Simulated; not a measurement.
```xyz
5
Lattice="3.410 0.000 0.000 -1.705 2.953 0.000 0.000 0.000 23.975" Properties=species:S:1:pos:R:3 subject="Zr2CCl2 MXene monolayer in a perpendicular field" method="plane-wave DFT, PBE-D3(BJ), built-in PAW (set soft_1); PAW set soft_1 (and 1 further level or step)" program="unnamed code" settings_of_one_run="cutoff 420 eV, 18×18×1 k-mesh, smearing width 0.02585 eV, 1 layers, stack Zr2CCl2 MXene monolayer, PAW set soft 1" cost="4 runs, 1.9 min in all on 2 threads of Arm Neoverse V2, shared host (the runs of this entry)" notes="The program’s warnings: vacuum below Fermi and xc potential rough in thin density. The main runs have no spin polarisation; a magnetic state could lie lower and would change these results. Spin-orbit coupling is left out. The MXene’s terminations sit over the metal atoms of its far layer; the site over carbon or nitrogen, which some compounds prefer, was not run." gap_without_field="none" work_function_upper_face="4.19 eV" equivalent_conductor_thickness_atoms_held="7.18 Å"
Cl    0.000    1.969    9.000
Zr    1.705    0.984   10.791
C     0.000    0.000   11.988
Zr    0.000    1.969   13.184
Cl    1.705    0.984   14.975
```

[Logs are printed without paths, hosts, clocks, repeated set-up lines and the standing remarks that a program may print on its own settings, such as how far it seeks lower states.]

[Hosts, paths, dates, database ids (printed as entryN), source tags and the programs' standing remarks are cut or masked in the printed files.]

[Maps of the electrostatic potential energy from the program leave out the sawtooth potential of an applied field or a dipole correction, so their vacuum need not be flat; planar profiles and work functions include it.]
